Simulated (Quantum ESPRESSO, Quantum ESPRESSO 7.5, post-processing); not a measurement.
# 1T-CdI2, 1 layer, stepped through biaxial strain

What law, if any, do the results for 1T-CdI2, 1 layer follow against biaxial strain?

Main program and level: Quantum ESPRESSO 7.5; plane-wave DFT, PBE, GBRV ultrasoft pseudopotentials.

This is a report of a sequence of runs, with most program output left out.

## (1) Set-up

The cell holds 3 atoms: 2 I and 1 Cd. Its edges and angles: a = 4.330 Å, b = 4.330 Å, c = 17.423 Å, α = 90.0°, β = 90.0°, γ = 120.0°. It derives from CdI2. Vacuum lies along c.

Set-up: Cell and atoms are first relaxed; each strained cell is then held and the atoms relax in it. A periodic run with 15 Å of vacuum in the starting cell gives the vacuum levels, and bands follow along a path.

Members -2, -1, 0, 1 and 2 took the same steps and show in the table alone.

## (2) Variable-cell relaxation of the reference

What the set-up leaves free in this member is relaxed.

Contents of ref.relax.in:

```
&control
  prefix = 'ref.relax'
  outdir = './out'
  pseudo_dir = './pseudo'
  nstep = 80
  forc_conv_thr = 0.0004
  calculation = 'vc-relax'
  etot_conv_thr = 1e-06
/
&system
  ibrav = 0
  nat = 3
  ntyp = 2
  ecutwfc = 50
  ecutrho = 250
  occupations = 'smearing'
  smearing = 'fd'
  degauss = 0.004
/
&electrons
  conv_thr = 1e-09
  mixing_beta = 0.4
  electron_maxstep = 120
  mixing_mode = 'plain'
/
&ions
/
&cell
  cell_dofree = '2Dxy'
  press_conv_thr = 0.3
/
ATOMIC_SPECIES
  I   126.9045  i_pbe_v1.uspp.F.UPF
  Cd  112.4140  cd_pbe_v1.uspp.F.UPF
CELL_PARAMETERS angstrom
  4.33000000000000 0.00000000000000 0.00000000000000
  -2.16500000000000 3.74988999838662 0.00000000000000
  0.00000000000000 0.00000000000000 17.42293265830206
ATOMIC_POSITIONS crystal
  I   0.666666666700 0.333333333300 0.430467140469
  Cd  0.000000000000 0.000000000000 0.500000000000
  I   0.333333333300 0.666666666700 0.569532859531
K_POINTS automatic
  12 12 1 0 0 0
```

Run with:

```console
$ OMP_NUM_THREADS=1 mpirun -n 4 pw.x -nk 4 -in ref.relax.in > ref.relax.out
```

Wall time 6.4 min (4 MPI ranks of Arm Neoverse V1, shared host); peak memory 0.9 GiB.

Relaxation path:

```csv
step,energy less that of the first step (eV),largest force (eV/Å),volume (Å³)
1,0.0000,3.3160,282.90
2,-0.5293,2.5617,287.78
3,-0.9441,1.8528,292.65
4,-1.3161,0.9811,299.29
5,-1.4639,0.3014,305.13
6,-1.4764,0.1236,306.34
7,-1.4799,0.0617,306.14
8,-1.4851,0.0060,305.05
9,-1.4948,0.0603,302.15
10,-1.5074,0.1152,297.34
11,-1.5216,0.1445,290.20
12,-1.5318,0.1085,281.25
13,-1.5339,0.0477,280.35
14,-1.5344,0.0002,280.90
15,-1.5344,0.0000,281.01
16,-1.5335,0.0004,281.01
```

```csv
cell as run,before,after,change
a (Å),4.330,4.316,-0.3 %
b (Å),4.330,4.316,-0.3 %
```

The atoms that moved most (Å, along periodic axes as changes of fractional coordinates times the final cell, across vacuum about the mean position):

```csv
atom,dx,dy,dz,length
I1,0.000,0.000,-0.517,0.517
I3,0.000,0.000,0.517,0.517
```

Final coordinates:

```xyz
3
Lattice="4.3155 0.0000 0.0000 -2.1578 3.7373 0.0000 0.0000 0.0000 17.4229" Properties=species:S:1:pos:R:3
I     2.1578    1.2458    6.9828
Cd    0.0000    0.0000    8.7115
I     0.0000    2.4916   10.4401
```

 The last row is no step: it is a fresh SCF in the final cell with a new plane-wave basis, +1 meV from the row before.

Numbers from this step:

| Item | Value |
| --- | --- |
| free energy | -3349.1215 eV |
| Fermi energy | -1.202 eV |

## (3) Relaxing the ions, -4 %

Contents of m0.relax.in:

```
&control
  prefix = 'm0.relax'
  outdir = './out'
  pseudo_dir = './pseudo'
  nstep = 40
  forc_conv_thr = 0.0003
  calculation = 'relax'
  tstress = .true.
/
&system
  ibrav = 0
  nat = 3
  ntyp = 2
  ecutwfc = 50
  ecutrho = 250
  occupations = 'smearing'
  smearing = 'fd'
  degauss = 0.002
/
&electrons
  conv_thr = 1e-09
  mixing_beta = 0.4
  electron_maxstep = 120
  mixing_mode = 'plain'
/
&ions
/
ATOMIC_SPECIES
  I   126.9045  i_pbe_v1.uspp.F.UPF
  Cd  112.4140  cd_pbe_v1.uspp.F.UPF
CELL_PARAMETERS angstrom
  4.14289302432000 0.00000000000000 0.00000000000000
  -2.07144651264000 3.58785060480000 0.00000000000000
  0.00000000000000 0.00000000000000 17.42293265800000
ATOMIC_POSITIONS crystal
  I   0.666666666700 0.333333333300 0.400783092900
  Cd  0.000000000000 0.000000000000 0.500000000000
  I   0.333333333300 0.666666666700 0.599216907100
K_POINTS automatic
  12 12 1 0 0 0
```

Run with:

```console
$ OMP_NUM_THREADS=1 mpirun -n 4 pw.x -nk 4 -in m0.relax.in > m0.relax.out
```

Elapsed: 2.4 min, on 4 MPI ranks; peak memory 0.8 GiB.

The steps of the relaxation:

```csv
step,energy less that of the first step (eV),largest force (eV/Å)
1,0.0000,0.4020
2,-0.0063,0.3549
3,-0.0123,0.3038
4,-0.0195,0.2289
5,-0.0267,0.1203
6,-0.0295,0.0049
7,-0.0295,0.0001
```

The atoms that moved most (Å):

```csv
atom,dx,dy,dz,length
I1,0.000,0.000,-0.075,0.075
I3,0.000,0.000,0.075,0.075
```

Final coordinates:

```cif
data_structure
_symmetry_space_group_name_H-M 'P 1'
_symmetry_Int_Tables_number 1
_cell_length_a 4.1429
_cell_length_b 4.1429
_cell_length_c 17.4229
_cell_angle_alpha 90.000
_cell_angle_beta 90.000
_cell_angle_gamma 120.000
_cell_volume 258.98
loop_
_atom_site_label
_atom_site_type_symbol
_atom_site_fract_x
_atom_site_fract_y
_atom_site_fract_z
_atom_site_occupancy
I1 I 0.66667 0.33333 0.39647 1
Cd2 Cd 0.00000 0.00000 0.50000 1
I3 I 0.33333 0.66667 0.60353 1
```

The relaxation lowers the energy by 10 meV an atom.

Numbers from this step:

```
free energy  : -3349.0523 eV
Fermi energy : -0.4976 eV
```

## (4) SCF with pw.x, -4 %

The self-consistent run of this member.

Contents of m0.scf.in:

```
&control
  prefix = 'm0.scf'
  outdir = './out'
  pseudo_dir = './pseudo'
  calculation = 'scf'
  tprnfor = .true.
/
&system
  ibrav = 0
  nat = 3
  ntyp = 2
  ecutwfc = 40
  ecutrho = 200
  occupations = 'smearing'
  smearing = 'fd'
  degauss = 0.002
  nbnd = 17
/
&electrons
  conv_thr = 1e-09
  mixing_beta = 0.4
  electron_maxstep = 120
  mixing_mode = 'plain'
/
ATOMIC_SPECIES
  I   126.9045  i_pbe_v1.uspp.F.UPF
  Cd  112.4140  cd_pbe_v1.uspp.F.UPF
CELL_PARAMETERS angstrom
  4.14289302432000 0.00000000000000 0.00000000000000
  -2.07144651264000 3.58785060480000 0.00000000000000
  0.00000000000000 0.00000000000000 17.42293265800000
ATOMIC_POSITIONS crystal
  I   0.666666666700 0.333333333300 0.396468645400
  Cd  0.000000000000 0.000000000000 0.500000000000
  I   0.333333333300 0.666666666700 0.603531354600
K_POINTS automatic
  12 12 1 0 0 0
```

Run with:

```console
$ OMP_NUM_THREADS=1 mpirun -n 4 pw.x -nk 4 -in m0.scf.in > m0.scf.out
```

Elapsed: 17 s, on 4 MPI ranks; peak memory 0.6 GiB; 69 s of CPU time.

This step gave:

* free energy: -3349.0403 eV
* Fermi energy: -0.4991 eV
* valence top, on the run's zero: -1.810 eV
* conduction bottom, on the run's zero: 0.4199 eV
* gap by band count: 2.230 eV

## (5) Potential by pp.x, -4 %

plot_num = 11 writes the bare and Hartree potential, from which vacuum levels or, in a crystal, the mean potential are read.

Contents of m0.pot.in:

```
&inputpp
  prefix = 'm0.scf'
  outdir = './out'
  filplot = 'm0.pot.dat'
  plot_num = 11
/
```

Run with:

```console
$ OMP_NUM_THREADS=1 mpirun -n 4 pp.x -in m0.pot.in > m0.pot.out
```

Wall time 1.1 s (4 MPI ranks); peak memory 0.1 GiB.

Numbers from this step:

| Property | Result |
| --- | --- |
| slope of the potential above | 1.08e-4 eV/Å |
| upper vacuum line continued to the top atoms, over the valence top | 6.052 eV |
| slope of the potential below | -5.64e-5 eV/Å |
| lower vacuum line continued to the bottom atoms, over the valence top | 6.052 eV |
| vacuum level at the upper face over the valence top of the mesh | 6.053 eV |
| vacuum level at the lower face over the valence top of the mesh | 6.053 eV |

Electrostatic potential energy of an electron; zero at the highest filled level of the SCF mesh. Potential energy, planar mean against z:

z (Å), potential energy, planar mean (eV) and a bar from the least value:
```
      0.0        6.1 ##############################
      0.5        6.1 ##############################
      1.0        6.1 ##############################
      1.5        6.1 ##############################
      2.0        6.1 ##############################
      2.5        6.1 ##############################
      3.0        6.1 ##############################
      3.5        6.1 ##############################
      4.0        6.0 ##############################
      4.5        6.0 ##############################
      5.0        5.9 ##############################
      5.5        5.2 #############################
      6.0        2.2 #######################
      6.5       -6.6 #######
      7.0      -10.7 
      7.5       -4.6 ###########
      8.0       -1.3 #################
      8.5       -4.2 ############
      9.0       -3.8 #############
      9.5       -1.1 #################
     10.0       -5.8 #########
     10.5      -10.8 
     11.0       -5.2 ##########
     11.5        3.1 #########################
     12.0        5.4 #############################
     12.5        5.9 ##############################
     13.0        6.0 ##############################
     13.5        6.0 ##############################
     14.0        6.1 ##############################
     14.5        6.1 ##############################
     15.0        6.1 ##############################
     15.5        6.1 ##############################
     16.0        6.1 ##############################
     16.5        6.1 ##############################
     17.0        6.1 ##############################
```

## (6) Band structure, -4 %

Bands along a path place the edges.

m0.bands.in, as its differences from the input of step 4:

```diff
@@ -1,7 +1,6 @@
 &control
-  prefix = 'm0.scf'
+  prefix = 'm0.bands'
   outdir = './out'
   pseudo_dir = './pseudo'
-  calculation = 'scf'
-  tprnfor = .true.
+  calculation = 'bands'
 /
@@ -16,6 +15,6 @@
   degauss = 0.002
-  nbnd = 17
+  nbnd = 19
 /
 &electrons
-  conv_thr = 1e-09
+  conv_thr = 1e-07
   mixing_beta = 0.4
@@ -35,3 +34,7 @@
   I   0.333333333300 0.666666666700 0.603531354600
-K_POINTS automatic
-  12 12 1 0 0 0
+K_POINTS crystal_b
+4
+  0.0000000000 0.0000000000 0.0000000000 12
+  0.5000000000 0.0000000000 0.0000000000 12
+  0.3333333333 0.3333333333 0.0000000000 12
+  0.0000000000 0.0000000000 0.0000000000 1
```

Run with:

```console
$ cp -r out/m0.scf.save out/m0.bands.save
$ cp out/m0.scf.xml out/m0.bands.xml
$ OMP_NUM_THREADS=1 mpirun -n 4 pw.x -nk 4 -in m0.bands.in > m0.bands.out
```

The job ended after 23 s (4 MPI ranks; peak memory 0.35 GiB).

Band numbers count within the set of bands kept for display. The electronic bands at the labelled points (eV, zero at the highest filled level of the SCF mesh; v1 is the highest filled band, c1 the lowest empty one):

```csv
point,v4,v3,v2,v1,c1,c2,c3,c4
Γ,-0.29,-0.29,0.00,0.00,2.81,4.58,5.40,5.67
halfway,-1.47,-0.94,-0.88,-0.16,3.15,5.00,6.01,6.07
M,-1.83,-1.34,-0.73,-0.34,2.23,4.86,5.80,6.07
halfway,-1.96,-1.86,-0.82,-0.73,2.63,5.42,5.98,6.42
K,-2.50,-2.32,-0.88,-0.88,2.79,5.67,5.67,7.29
halfway,-1.85,-1.15,-0.73,-0.54,3.25,5.53,5.67,6.50
Γ,-0.29,-0.29,0.00,0.00,2.81,4.58,5.40,5.67
```

Along this path the valence top lies at Γ and the conduction bottom at M.

## (7) Relaxation with pw.x, -3 %

Contents of m1.relax.in:

```
&control
  prefix = 'm1.relax'
  outdir = './out'
  pseudo_dir = './pseudo'
  nstep = 40
  forc_conv_thr = 0.0003
  calculation = 'relax'
  tstress = .true.
/
&system
  ibrav = 0
  nat = 3
  ntyp = 2
  ecutwfc = 50
  ecutrho = 250
  occupations = 'smearing'
  smearing = 'fd'
  degauss = 0.002
/
&electrons
  conv_thr = 1e-09
  mixing_beta = 0.4
  electron_maxstep = 120
  mixing_mode = 'plain'
/
&ions
/
ATOMIC_SPECIES
  I   126.9045  i_pbe_v1.uspp.F.UPF
  Cd  112.4140  cd_pbe_v1.uspp.F.UPF
CELL_PARAMETERS angstrom
  4.18604815999000 0.00000000000000 0.00000000000000
  -2.09302408048000 3.62522404860000 0.00000000000000
  0.00000000000000 0.00000000000000 17.42293265800000
ATOMIC_POSITIONS crystal
  I   0.666666666700 0.333333333300 0.400783092900
  Cd  0.000000000000 0.000000000000 0.500000000000
  I   0.333333333300 0.666666666700 0.599216907100
K_POINTS automatic
  12 12 1 0 0 0
```

Run with:

```console
$ OMP_NUM_THREADS=1 mpirun -n 4 pw.x -nk 4 -in m1.relax.in > m1.relax.out
```

It took 2.4 min on 4 MPI ranks; peak memory 0.8 GiB.

Step by step:

```csv
step,energy less that of the first step (eV),largest force (eV/Å)
1,0.0000,0.2884
2,-0.0032,0.2565
3,-0.0064,0.2218
4,-0.0102,0.1707
5,-0.0141,0.0957
6,-0.0160,0.0032
7,-0.0160,0.0000
```

The atoms that moved most (Å):

```csv
atom,dx,dy,dz,length
I1,0.000,0.000,-0.056,0.056
I3,0.000,0.000,0.056,0.056
```

The relaxed structure:

```xyz
3
Lattice="4.1860 0.0000 0.0000 -2.0930 3.6252 0.0000 0.0000 0.0000 17.4229" Properties=species:S:1:pos:R:3
I     2.0930    1.2084    6.9264
Cd    0.0000    0.0000    8.7115
I     0.0000    2.4168   10.4965
```

The relaxation lowers the energy by 5 meV an atom.

This step gave:

```
free energy  : -3349.0813 eV
Fermi energy : -0.5689 eV
```

## (8) SCF with pw.x, -3 %

Contents of m1.scf.in:

```
&control
  prefix = 'm1.scf'
  outdir = './out'
  pseudo_dir = './pseudo'
  calculation = 'scf'
  tprnfor = .true.
/
&system
  ibrav = 0
  nat = 3
  ntyp = 2
  ecutwfc = 40
  ecutrho = 200
  occupations = 'smearing'
  smearing = 'fd'
  degauss = 0.002
  nbnd = 17
/
&electrons
  conv_thr = 1e-09
  mixing_beta = 0.4
  electron_maxstep = 120
  mixing_mode = 'plain'
/
ATOMIC_SPECIES
  I   126.9045  i_pbe_v1.uspp.F.UPF
  Cd  112.4140  cd_pbe_v1.uspp.F.UPF
CELL_PARAMETERS angstrom
  4.18604815999000 0.00000000000000 0.00000000000000
  -2.09302408048000 3.62522404860000 0.00000000000000
  0.00000000000000 0.00000000000000 17.42293265800000
ATOMIC_POSITIONS crystal
  I   0.666666666700 0.333333333300 0.397547579400
  Cd  0.000000000000 0.000000000000 0.500000000000
  I   0.333333333300 0.666666666700 0.602452420600
K_POINTS automatic
  12 12 1 0 0 0
```

Run with:

```console
$ OMP_NUM_THREADS=1 mpirun -n 4 pw.x -nk 4 -in m1.scf.in > m1.scf.out
```

Wall time 17 s (4 MPI ranks); peak memory 0.49 GiB; 70 s of CPU time.

Read from the output:

- free energy: -3349.0694 eV
- Fermi energy: -0.57 eV
- valence top, on the run's zero: -1.982 eV
- conduction bottom, on the run's zero: 0.3155 eV
- gap by band count: 2.297 eV

## (9) Relaxation with pw.x, 3 %

Contents of m7.relax.in:

```
&control
  prefix = 'm7.relax'
  outdir = './out'
  pseudo_dir = './pseudo'
  nstep = 40
  forc_conv_thr = 0.0003
  calculation = 'relax'
  tstress = .true.
/
&system
  ibrav = 0
  nat = 3
  ntyp = 2
  ecutwfc = 50
  ecutrho = 250
  occupations = 'smearing'
  smearing = 'fd'
  degauss = 0.002
/
&electrons
  conv_thr = 1e-09
  mixing_beta = 0.4
  electron_maxstep = 120
  mixing_mode = 'plain'
/
&ions
/
ATOMIC_SPECIES
  I   126.9045  i_pbe_v1.uspp.F.UPF
  Cd  112.4140  cd_pbe_v1.uspp.F.UPF
CELL_PARAMETERS angstrom
  4.44497897401000 0.00000000000000 0.00000000000000
  -2.22248948752000 3.84946471140000 0.00000000000000
  0.00000000000000 0.00000000000000 17.42293265800000
ATOMIC_POSITIONS crystal
  I   0.666666666700 0.333333333300 0.400783092900
  Cd  0.000000000000 0.000000000000 0.500000000000
  I   0.333333333300 0.666666666700 0.599216907100
K_POINTS automatic
  12 12 1 0 0 0
```

Run with:

```console
$ OMP_NUM_THREADS=1 mpirun -n 4 pw.x -nk 4 -in m7.relax.in > m7.relax.out
```

It took 2.7 min on 4 MPI ranks; peak memory 0.88 GiB; 11 min of CPU time.

Step by step:

```csv
step,energy less that of the first step (eV),largest force (eV/Å)
1,0.0000,0.2228
2,-0.0020,0.2050
3,-0.0039,0.1857
4,-0.0065,0.1562
5,-0.0096,0.1113
6,-0.0122,0.0422
7,-0.0126,0.0012
```

The atoms that moved most (Å):

```csv
atom,dx,dy,dz,length
I1,0.000,0.000,0.056,0.056
I3,0.000,0.000,-0.056,0.056
```

Final coordinates:

```cif
data_structure
_symmetry_space_group_name_H-M 'P 1'
_symmetry_Int_Tables_number 1
_cell_length_a 4.4450
_cell_length_b 4.4450
_cell_length_c 17.4229
_cell_angle_alpha 90.000
_cell_angle_beta 90.000
_cell_angle_gamma 120.000
_cell_volume 298.12
loop_
_atom_site_label
_atom_site_type_symbol
_atom_site_fract_x
_atom_site_fract_y
_atom_site_fract_z
_atom_site_occupancy
I1 I 0.66667 0.33333 0.40400 1
Cd2 Cd 0.00000 0.00000 0.50000 1
I3 I 0.33333 0.66667 0.59600 1
```

The relaxation lowers the energy by 4 meV an atom.

Read from the output:

* free energy: -3349.1014 eV
* Fermi energy: -1.176 eV

## (10) SCF with pw.x, 3 %

Contents of m7.scf.in:

```
&control
  prefix = 'm7.scf'
  outdir = './out'
  pseudo_dir = './pseudo'
  calculation = 'scf'
  tprnfor = .true.
/
&system
  ibrav = 0
  nat = 3
  ntyp = 2
  ecutwfc = 40
  ecutrho = 200
  occupations = 'smearing'
  smearing = 'fd'
  degauss = 0.002
  nbnd = 17
/
&electrons
  conv_thr = 1e-09
  mixing_beta = 0.4
  electron_maxstep = 120
  mixing_mode = 'plain'
/
ATOMIC_SPECIES
  I   126.9045  i_pbe_v1.uspp.F.UPF
  Cd  112.4140  cd_pbe_v1.uspp.F.UPF
CELL_PARAMETERS angstrom
  4.44497897401000 0.00000000000000 0.00000000000000
  -2.22248948752000 3.84946471140000 0.00000000000000
  0.00000000000000 0.00000000000000 17.42293265800000
ATOMIC_POSITIONS crystal
  I   0.666666666700 0.333333333300 0.403995574100
  Cd  0.000000000000 0.000000000000 0.500000000000
  I   0.333333333300 0.666666666700 0.596004425900
K_POINTS automatic
  12 12 1 0 0 0
```

Run with:

```console
$ OMP_NUM_THREADS=1 mpirun -n 4 pw.x -nk 4 -in m7.scf.in > m7.scf.out
```

Elapsed: 23 s, on 4 MPI ranks; peak memory 0.67 GiB.

Numbers from this step:

* free energy: -3349.0895 eV
* valence top, on the run's zero: -2.828 eV
* conduction bottom, on the run's zero: -0.2887 eV
* gap by band count: 2.539 eV

## (11) Relaxing the ions, 4 %

Contents of m8.relax.in:

```
&control
  prefix = 'm8.relax'
  outdir = './out'
  pseudo_dir = './pseudo'
  nstep = 40
  forc_conv_thr = 0.0003
  calculation = 'relax'
  tstress = .true.
/
&system
  ibrav = 0
  nat = 3
  ntyp = 2
  ecutwfc = 50
  ecutrho = 250
  occupations = 'smearing'
  smearing = 'fd'
  degauss = 0.002
/
&electrons
  conv_thr = 1e-09
  mixing_beta = 0.4
  electron_maxstep = 120
  mixing_mode = 'plain'
/
&ions
/
ATOMIC_SPECIES
  I   126.9045  i_pbe_v1.uspp.F.UPF
  Cd  112.4140  cd_pbe_v1.uspp.F.UPF
CELL_PARAMETERS angstrom
  4.48813410968000 0.00000000000000 0.00000000000000
  -2.24406705536000 3.88683815520000 0.00000000000000
  0.00000000000000 0.00000000000000 17.42293265800000
ATOMIC_POSITIONS crystal
  I   0.666666666700 0.333333333300 0.400783092900
  Cd  0.000000000000 0.000000000000 0.500000000000
  I   0.333333333300 0.666666666700 0.599216907100
K_POINTS automatic
  12 12 1 0 0 0
```

Run with:

```console
$ OMP_NUM_THREADS=1 mpirun -n 4 pw.x -nk 4 -in m8.relax.in > m8.relax.out
```

The job ended after 2.8 min (4 MPI ranks; peak memory 0.91 GiB).

Step by step:

```csv
step,energy less that of the first step (eV),largest force (eV/Å)
1,0.0000,0.2842
2,-0.0032,0.2627
3,-0.0064,0.2391
4,-0.0107,0.2035
5,-0.0158,0.1490
6,-0.0205,0.0645
7,-0.0215,0.0028
```

The atoms that moved most (Å):

```csv
atom,dx,dy,dz,length
I1,0.000,0.000,0.075,0.075
I3,0.000,0.000,-0.075,0.075
```

Final coordinates:

```xyz
3
Lattice="4.4881 0.0000 0.0000 -2.2441 3.8868 0.0000 0.0000 0.0000 17.4229" Properties=species:S:1:pos:R:3
I     2.2441    1.2956    7.0575
Cd    0.0000    0.0000    8.7115
I     0.0000    2.5912   10.3654
```

The relaxation lowers the energy by 7 meV an atom.

Numbers from this step:

* free energy: -3349.0835 eV
* Fermi energy: -1.304 eV

## (12) Ground state, 4 %

Contents of m8.scf.in:

```
&control
  prefix = 'm8.scf'
  outdir = './out'
  pseudo_dir = './pseudo'
  calculation = 'scf'
  tprnfor = .true.
/
&system
  ibrav = 0
  nat = 3
  ntyp = 2
  ecutwfc = 40
  ecutrho = 200
  occupations = 'smearing'
  smearing = 'fd'
  degauss = 0.002
  nbnd = 17
/
&electrons
  conv_thr = 1e-09
  mixing_beta = 0.4
  electron_maxstep = 120
  mixing_mode = 'plain'
/
ATOMIC_SPECIES
  I   126.9045  i_pbe_v1.uspp.F.UPF
  Cd  112.4140  cd_pbe_v1.uspp.F.UPF
CELL_PARAMETERS angstrom
  4.48813410968000 0.00000000000000 0.00000000000000
  -2.24406705536000 3.88683815520000 0.00000000000000
  0.00000000000000 0.00000000000000 17.42293265800000
ATOMIC_POSITIONS crystal
  I   0.666666666700 0.333333333300 0.405069486500
  Cd  0.000000000000 0.000000000000 0.500000000000
  I   0.333333333300 0.666666666700 0.594930513500
K_POINTS automatic
  12 12 1 0 0 0
```

Run with:

```console
$ OMP_NUM_THREADS=1 mpirun -n 4 pw.x -nk 4 -in m8.scf.in > m8.scf.out
```

Run time: 23 s. Hardware: 4 MPI ranks; peak memory 0.69 GiB; 91 s of CPU time.

This step gave:

| Quantity | Value |
| --- | --- |
| free energy | -3349.0715 eV |
| valence top, on the run's zero | -2.939 eV |
| conduction bottom, on the run's zero | -0.3851 eV |
| gap by band count | 2.554 eV |

## (13) The series side by side

The series in one table, energies over the lowest:

```csv
biaxial strain,energy (eV),gap along the path (eV),upper vacuum level over the valence top of the mesh (eV),lower vacuum level over that top (eV)
-4 %,0.0692,2.23,6.053,6.053
-3 %,0.0401,2.297,6.146,6.146
-2 %,0.0192,2.359,6.235,6.235
-1 %,0.0060,2.412,6.315,6.315
0 %,0.0000,2.453,6.388,6.388
1 %,0.0006,2.489,6.456,6.456
2 %,0.0074,2.517,6.515,6.515
3 %,0.0200,2.539,6.565,6.565
4 %,0.0380,2.554,6.612,6.612
```

## (14) By hand

A parabola through the energies within ±2 % has E = 33.27 eV × ε² -0.292 eV × ε; for the curvature, over A = 16.129 Å² this is 33.27 × 1/16.129 × 16.02 = 33 N/m.

## (15) Outcome

- C11 + C12: 33 N/m
- gap along the path, at -4 % and at 4 %: 2.23, 2.55 eV
- upper vacuum level over the valence top of the mesh, at -4 % and at 4 %: 6.05, 6.61 eV
- lower vacuum level over that top, at -4 % and at 4 %: 6.05, 6.61 eV

**Reading.** The series holds 9 members; C11 + C12: 33 N/m (PBE, GBRV ultrasoft). The energy is lowest at +0.4 % strain. From -4 % to 4 % the gap along the path rises from 2.23 to 2.55 eV. From -4 % to 4 % the upper vacuum level over the valence top of the mesh rises from 6.05 to 6.61 eV. From -4 % to 4 % the lower vacuum level over that top rises from 6.05 to 6.61 eV. Semilocal gaps are too small; the 1×1 cell can't ripple over many cells under compression as a free sheet would. No spin-orbit coupling.

[Logs are printed without paths, hosts, clocks, repeated set-up lines and the standing remarks that a program may print on its own settings, such as how far it seeks lower states.]

[Hosts, paths, dates, database ids (printed as entryN), source tags and the programs' standing remarks are cut or masked in the printed files.]

[Maps of the electrostatic potential energy from the unnamed code leave out the sawtooth potential of an applied field or a dipole correction, so their vacuum need not be flat; planar profiles and work functions include it.]
